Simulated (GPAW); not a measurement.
# Settings that the conductance of H2 in line between two Ti chains needs, part 3 of 3

Wanted: a convergence study of zero-bias transport through H2 in line between two Ti chains, with run times.

GPAW 26.7.0; GPAW LCAO, PAW setups; Landauer transmission from Green's functions with principal layers (ASE), zero bias.

So far, transmission at the Fermi level (one spin): step 2 (base settings) 1.99; step 15 (density threshold: conv = 0.01) 2.02; step 16 (density threshold: conv = 0.001) 2.00; step 17 (density threshold: conv = 1e-06) 1.99; step 19 (another cell) 1.92.

## Step 20: Width of the vacuum box, box 6 × 6 Å

The cell differs from the one that the last finished run ended in (a 5.000 → 6.000 Å, b 5.000 → 6.000 Å).

Input file run.py:

```python
import json
import numpy as np
from ase import Atoms
from ase.transport.calculators import TransportCalculator
from gpaw import GPAW, FermiDirac
from gpaw.lcao.tools import get_lcao_hamiltonian
from scipy.linalg import eigh

# The junction with lead layers at both ends, along the third cell vector
device = Atoms(
    ['Ti', 'Ti', 'Ti', 'Ti', 'Ti', 'Ti', 'Ti', 'H', 'H', 'Ti', 'Ti', 'Ti', 'Ti', 'Ti', 'Ti', 'Ti'],
    positions=[
        [3.00000, 3.00000, 1.15000],
        [3.00000, 3.00000, 3.45000],
        [3.00000, 3.00000, 5.75000],
        [3.00000, 3.00000, 8.05000],
        [3.00000, 3.00000, 10.35000],
        [3.00000, 3.00000, 12.65000],
        [3.00000, 3.00000, 14.95000],
        [3.00000, 3.00000, 16.30060],
        [3.00000, 3.00000, 17.15060],
        [3.00000, 3.00000, 18.50120],
        [3.00000, 3.00000, 20.80120],
        [3.00000, 3.00000, 23.10120],
        [3.00000, 3.00000, 25.40120],
        [3.00000, 3.00000, 27.70120],
        [3.00000, 3.00000, 30.00120],
        [3.00000, 3.00000, 32.30120]],
    cell=[[6.0, 0.0, 0.0], [0.0, 6.0, 0.0], [0.0, 0.0, 33.4512]],
    pbc=True)

# One principal layer of the lead: the first 5 atoms of the device
lead = Atoms(
    ['Ti', 'Ti', 'Ti', 'Ti', 'Ti'],
    positions=[
        [3.00000, 3.00000, 1.15000],
        [3.00000, 3.00000, 3.45000],
        [3.00000, 3.00000, 5.75000],
        [3.00000, 3.00000, 8.05000],
        [3.00000, 3.00000, 10.35000]],
    cell=[[6.0, 0.0, 0.0], [0.0, 6.0, 0.0], [0.0, 0.0, 11.5]],
    pbc=True)

settings = dict(mode='lcao', basis='dzp', xc='PBE', h=0.2,
                occupations=FermiDirac(0.1), maxiter=250,
                mixer=dict(beta=0.1, nmaxold=8, weight=100.0),
                convergence=dict(density=0.0001))
energies = np.arange(-2, 2 + 1e-9, 0.05)
eta = 0.0001
n1, n2 = 1, 1
# k and -k transmit alike, so half of the mesh across the current serves
mesh = [(i, j) for i in range(n1) for j in range(n2) if (i, j) <= (-i % n1, -j % n2)]
weights = np.array([1 if (i, j) == (-i % n1, -j % n2) else 2 for i, j in mesh]) / (n1 * n2)

# [... helper functions left out ...]
fermi_lead = ground_state(lead, (1, 1, 10), 'lead.txt')
fermi_device = ground_state(device, (1, 1, 3), 'device.txt')
# [... loop over the mesh left out, but for ...]
        # Shift the lead onto the potential of the device's first layer
        shift = ((H[:, 0, 0] - H0[:, 0, 0]) / S0[0, 0]).real.mean()
# [...]
kT = 8.617333e-5 * 300
bias = [0.1, 0.2, 0.5, 1.0, 1.5, 2.0]
# [... integrals and printing left out ...]
```

On the command line:

```console
$ OMP_NUM_THREADS=1 OPENBLAS_NUM_THREADS=2 python run.py
```

Elapsed: 3.8 min, on 2 threads of Intel Xeon 6975P-C (Granite Rapids), shared host; peak memory 1 GiB.

Numbers from this step:

```
conductance                                    : 1.972 G₀
largest coupling past the next principal layer : 1.93e-7 eV
largest misfit of the first principal layer    : 0.04856 eV
shift that aligns the lead                     : -0.002102 eV
transmission at the Fermi level (one spin)     : 1.970
```

One spin. Table of transmission, zone mean by energy, zero at the Fermi level:

| energy (eV) | transmission, zone mean |
| --- | --- |
| -2.00 | 0.403 |
| -1.90 | 0.389 |
| -1.80 | 0.367 |
| -1.70 | 0.338 |
| -1.55 | 0.293 |
| -1.45 | 0.271 |
| -1.35 | 0.305 |
| -1.25 | 0.792 |
| -1.15 | 1.34 |
| -1.05 | 1.49 |
| -0.90 | 1.59 |
| -0.80 | 1.61 |
| -0.70 | 1.63 |
| -0.60 | 1.66 |
| -0.50 | 1.70 |
| -0.40 | 1.75 |
| -0.25 | 1.85 |
| -0.15 | 1.92 |
| -0.05 | 1.96 |
| 0.00 | 1.97 |
| 0.05 | 1.98 |
| 0.15 | 2.06 |
| 0.25 | 2.07 |
| 0.40 | 2.05 |
| 0.50 | 2.06 |
| 0.60 | 2.05 |
| 0.70 | 2.03 |
| 0.80 | 2.03 |
| 0.90 | 2.04 |
| 1.05 | 2.05 |
| 1.15 | 2.06 |
| 1.25 | 2.08 |
| 1.35 | 2.11 |
| 1.45 | 2.14 |
| 1.55 | 2.16 |
| 1.70 | 1.94 |
| 1.80 | 1.20 |
| 1.90 | 1.18 |
| 2.00 | 1.17 |

Not self-consistent under bias; the bias window is split evenly. The current through one cell, from the zero-bias transmission by bias:

| bias (V) | current through one cell, from the zero-bias transmission (μA) |
| --- | --- |
| 0.100 | 15.3 |
| 0.200 | 30.6 |
| 0.500 | 76.6 |
| 1.000 | 151 |
| 1.500 | 222 |
| 2.000 | 293 |

The conductance, 1.97 G₀, lies 1.1 % below that of the base run.

## Step 21: Varying the width of the vacuum box, box 7.5 × 7.5 Å

The cell differs from the one that the last finished run ended in (a 6.000 → 7.500 Å, b 6.000 → 7.500 Å).

Edit run.py of step 20 so:

```diff
@@ -12,19 +12,19 @@
     positions=[
-        [3.00000, 3.00000, 1.15000],
-        [3.00000, 3.00000, 3.45000],
-        [3.00000, 3.00000, 5.75000],
-        [3.00000, 3.00000, 8.05000],
-        [3.00000, 3.00000, 10.35000],
-        [3.00000, 3.00000, 12.65000],
-        [3.00000, 3.00000, 14.95000],
-        [3.00000, 3.00000, 16.30060],
-        [3.00000, 3.00000, 17.15060],
-        [3.00000, 3.00000, 18.50120],
-        [3.00000, 3.00000, 20.80120],
-        [3.00000, 3.00000, 23.10120],
-        [3.00000, 3.00000, 25.40120],
-        [3.00000, 3.00000, 27.70120],
-        [3.00000, 3.00000, 30.00120],
-        [3.00000, 3.00000, 32.30120]],
-    cell=[[6.0, 0.0, 0.0], [0.0, 6.0, 0.0], [0.0, 0.0, 33.4512]],
+        [3.75000, 3.75000, 1.15000],
+        [3.75000, 3.75000, 3.45000],
+        [3.75000, 3.75000, 5.75000],
+        [3.75000, 3.75000, 8.05000],
+        [3.75000, 3.75000, 10.35000],
+        [3.75000, 3.75000, 12.65000],
+        [3.75000, 3.75000, 14.95000],
+        [3.75000, 3.75000, 16.30060],
+        [3.75000, 3.75000, 17.15060],
+        [3.75000, 3.75000, 18.50120],
+        [3.75000, 3.75000, 20.80120],
+        [3.75000, 3.75000, 23.10120],
+        [3.75000, 3.75000, 25.40120],
+        [3.75000, 3.75000, 27.70120],
+        [3.75000, 3.75000, 30.00120],
+        [3.75000, 3.75000, 32.30120]],
+    cell=[[7.5, 0.0, 0.0], [0.0, 7.5, 0.0], [0.0, 0.0, 33.4512]],
     pbc=True)
@@ -35,8 +35,8 @@
     positions=[
-        [3.00000, 3.00000, 1.15000],
-        [3.00000, 3.00000, 3.45000],
-        [3.00000, 3.00000, 5.75000],
-        [3.00000, 3.00000, 8.05000],
-        [3.00000, 3.00000, 10.35000]],
-    cell=[[6.0, 0.0, 0.0], [0.0, 6.0, 0.0], [0.0, 0.0, 11.5]],
+        [3.75000, 3.75000, 1.15000],
+        [3.75000, 3.75000, 3.45000],
+        [3.75000, 3.75000, 5.75000],
+        [3.75000, 3.75000, 8.05000],
+        [3.75000, 3.75000, 10.35000]],
+    cell=[[7.5, 0.0, 0.0], [0.0, 7.5, 0.0], [0.0, 0.0, 11.5]],
     pbc=True)
```

It took 3.6 min on 2 threads; peak memory 1.1 GiB.

One spin. The transmission, zone mean by energy, zero at the Fermi level:

| energy (eV) | transmission, zone mean |
| --- | --- |
| -2.000 | 0.504 |
| -1.800 | 0.511 |
| -1.600 | 0.494 |
| -1.400 | 0.472 |
| -1.200 | 0.616 |
| -1.000 | 1.21 |
| -0.800 | 1.53 |
| -0.600 | 1.64 |
| -0.400 | 1.76 |
| -0.200 | 1.91 |
| 0.000 | 2.01 |
| 0.200 | 2.13 |
| 0.400 | 2.08 |
| 0.600 | 2.06 |
| 0.800 | 2.00 |
| 1.000 | 1.69 |
| 1.200 | 1.21 |
| 1.400 | 1.20 |
| 1.600 | 1.19 |
| 1.800 | 1.17 |
| 2.000 | 1.15 |

The conductance, 2.02 G₀, lies 1.1 % above that of the base run.

## Step 22: Width of the vacuum box, box 11 × 11 Å

The cell differs from the one that the last finished run ended in (a 7.500 → 11.000 Å, b 7.500 → 11.000 Å).

Edit run.py of step 21 so:

```diff
@@ -12,19 +12,19 @@
     positions=[
-        [3.75000, 3.75000, 1.15000],
-        [3.75000, 3.75000, 3.45000],
-        [3.75000, 3.75000, 5.75000],
-        [3.75000, 3.75000, 8.05000],
-        [3.75000, 3.75000, 10.35000],
-        [3.75000, 3.75000, 12.65000],
-        [3.75000, 3.75000, 14.95000],
-        [3.75000, 3.75000, 16.30060],
-        [3.75000, 3.75000, 17.15060],
-        [3.75000, 3.75000, 18.50120],
-        [3.75000, 3.75000, 20.80120],
-        [3.75000, 3.75000, 23.10120],
-        [3.75000, 3.75000, 25.40120],
-        [3.75000, 3.75000, 27.70120],
-        [3.75000, 3.75000, 30.00120],
-        [3.75000, 3.75000, 32.30120]],
-    cell=[[7.5, 0.0, 0.0], [0.0, 7.5, 0.0], [0.0, 0.0, 33.4512]],
+        [5.50000, 5.50000, 1.15000],
+        [5.50000, 5.50000, 3.45000],
+        [5.50000, 5.50000, 5.75000],
+        [5.50000, 5.50000, 8.05000],
+        [5.50000, 5.50000, 10.35000],
+        [5.50000, 5.50000, 12.65000],
+        [5.50000, 5.50000, 14.95000],
+        [5.50000, 5.50000, 16.30060],
+        [5.50000, 5.50000, 17.15060],
+        [5.50000, 5.50000, 18.50120],
+        [5.50000, 5.50000, 20.80120],
+        [5.50000, 5.50000, 23.10120],
+        [5.50000, 5.50000, 25.40120],
+        [5.50000, 5.50000, 27.70120],
+        [5.50000, 5.50000, 30.00120],
+        [5.50000, 5.50000, 32.30120]],
+    cell=[[11.0, 0.0, 0.0], [0.0, 11.0, 0.0], [0.0, 0.0, 33.4512]],
     pbc=True)
@@ -35,8 +35,8 @@
     positions=[
-        [3.75000, 3.75000, 1.15000],
-        [3.75000, 3.75000, 3.45000],
-        [3.75000, 3.75000, 5.75000],
-        [3.75000, 3.75000, 8.05000],
-        [3.75000, 3.75000, 10.35000]],
-    cell=[[7.5, 0.0, 0.0], [0.0, 7.5, 0.0], [0.0, 0.0, 11.5]],
+        [5.50000, 5.50000, 1.15000],
+        [5.50000, 5.50000, 3.45000],
+        [5.50000, 5.50000, 5.75000],
+        [5.50000, 5.50000, 8.05000],
+        [5.50000, 5.50000, 10.35000]],
+    cell=[[11.0, 0.0, 0.0], [0.0, 11.0, 0.0], [0.0, 0.0, 11.5]],
     pbc=True)
```

Elapsed: 3.4 min, on 2 threads; peak memory 1.8 GiB.

The conductance, 1.98 G₀, lies 0.6 % below that of the base run.

## Step 23: Varying the width of the vacuum box, box 13 × 13 Å

The cell differs from the one that the last finished run ended in (a 11.000 → 13.000 Å, b 11.000 → 13.000 Å).

Edit run.py of step 22 so:

```diff
@@ -12,19 +12,19 @@
     positions=[
-        [5.50000, 5.50000, 1.15000],
-        [5.50000, 5.50000, 3.45000],
-        [5.50000, 5.50000, 5.75000],
-        [5.50000, 5.50000, 8.05000],
-        [5.50000, 5.50000, 10.35000],
-        [5.50000, 5.50000, 12.65000],
-        [5.50000, 5.50000, 14.95000],
-        [5.50000, 5.50000, 16.30060],
-        [5.50000, 5.50000, 17.15060],
-        [5.50000, 5.50000, 18.50120],
-        [5.50000, 5.50000, 20.80120],
-        [5.50000, 5.50000, 23.10120],
-        [5.50000, 5.50000, 25.40120],
-        [5.50000, 5.50000, 27.70120],
-        [5.50000, 5.50000, 30.00120],
-        [5.50000, 5.50000, 32.30120]],
-    cell=[[11.0, 0.0, 0.0], [0.0, 11.0, 0.0], [0.0, 0.0, 33.4512]],
+        [6.50000, 6.50000, 1.15000],
+        [6.50000, 6.50000, 3.45000],
+        [6.50000, 6.50000, 5.75000],
+        [6.50000, 6.50000, 8.05000],
+        [6.50000, 6.50000, 10.35000],
+        [6.50000, 6.50000, 12.65000],
+        [6.50000, 6.50000, 14.95000],
+        [6.50000, 6.50000, 16.30060],
+        [6.50000, 6.50000, 17.15060],
+        [6.50000, 6.50000, 18.50120],
+        [6.50000, 6.50000, 20.80120],
+        [6.50000, 6.50000, 23.10120],
+        [6.50000, 6.50000, 25.40120],
+        [6.50000, 6.50000, 27.70120],
+        [6.50000, 6.50000, 30.00120],
+        [6.50000, 6.50000, 32.30120]],
+    cell=[[13.0, 0.0, 0.0], [0.0, 13.0, 0.0], [0.0, 0.0, 33.4512]],
     pbc=True)
@@ -35,8 +35,8 @@
     positions=[
-        [5.50000, 5.50000, 1.15000],
-        [5.50000, 5.50000, 3.45000],
-        [5.50000, 5.50000, 5.75000],
-        [5.50000, 5.50000, 8.05000],
-        [5.50000, 5.50000, 10.35000]],
-    cell=[[11.0, 0.0, 0.0], [0.0, 11.0, 0.0], [0.0, 0.0, 11.5]],
+        [6.50000, 6.50000, 1.15000],
+        [6.50000, 6.50000, 3.45000],
+        [6.50000, 6.50000, 5.75000],
+        [6.50000, 6.50000, 8.05000],
+        [6.50000, 6.50000, 10.35000]],
+    cell=[[13.0, 0.0, 0.0], [0.0, 13.0, 0.0], [0.0, 0.0, 11.5]],
     pbc=True)
```

Wall time 3.6 min (2 threads); peak memory 2.1 GiB.

The conductance, 1.98 G₀, lies 0.6 % below that of the base run.

## Step 24: Convergence in the width of the vacuum box

This step: convergence of the conductance (GPAW 26.7.0).

Conductance against width of the vacuum box:

| width of the vacuum box (Å) | conductance (G₀) |
| --- | --- |
| 5.00 | 1.91 |
| 6.00 | 1.97 |
| 7.50 | 2.02 |
| 9.00 | 1.99 |
| 11.00 | 1.98 |
| 13.00 | 1.98 |

## Step 25: Results

| Item | Value |
| --- | --- |
| conductance at the base settings | 1.99 G₀ |
| range over the grid spacing (0.14 to 0.3 Å) | 1.99 to 1.99 G₀ |
| range over the lead periods between scatterer and principal layer (0 to 6) | 1.99 to 2.00 G₀ |
| range over the density threshold (1.0e-6 to 0.1) | 1.99 to 2.03 G₀ |
| range over the width of the vacuum box (5 to 13 Å) | 1.91 to 2.02 G₀ |

**Reading.** At the base settings the conductance, averaged at 300 K, is 1.99 G₀. In the grid spacing, no value tried moves the conductance by 3 %. In the lead periods between scatterer and principal layer, no value tried moves the conductance by 3 %. In the density threshold, no value tried moves the conductance by 3 %. In the width of the vacuum box, 6 Å already gives the conductance within 3 % of the finest value tried; currents at finite bias may need more. The thresholds 0.01 and 0.1 ended after the same number of SCF steps: the energy test stopped those runs, so they are one result, not a plateau. Over the ranges tried, the width of the vacuum box moves it most, counted as a ratio. The geometry was built from estimated bond lengths and not relaxed, so the numbers describe this model structure. The run had no spin polarisation, so a magnetic state, which chains and small molecules with open shells often have, wasn't tested. An evenly spaced straight chain is an idealisation: free chains tend to dimerise, zigzag or, where a band edge lies near the Fermi level, turn magnetic. The currents use the zero-bias T(E) throughout, which holds only while the bias is small against the distance to the nearest feature. The thermopower isn't quoted: it samples T(E) farther from the Fermi level than the conductance does, and the energy grid wasn't tested for it.

[Logs are printed without paths, hosts, clocks, repeated set-up lines and the standing remarks that a program may print on its own settings, such as how far it seeks lower states.]

[Hosts, paths, dates, database ids (printed as entryN), source tags and the programs' standing remarks are cut or masked in the printed files.]
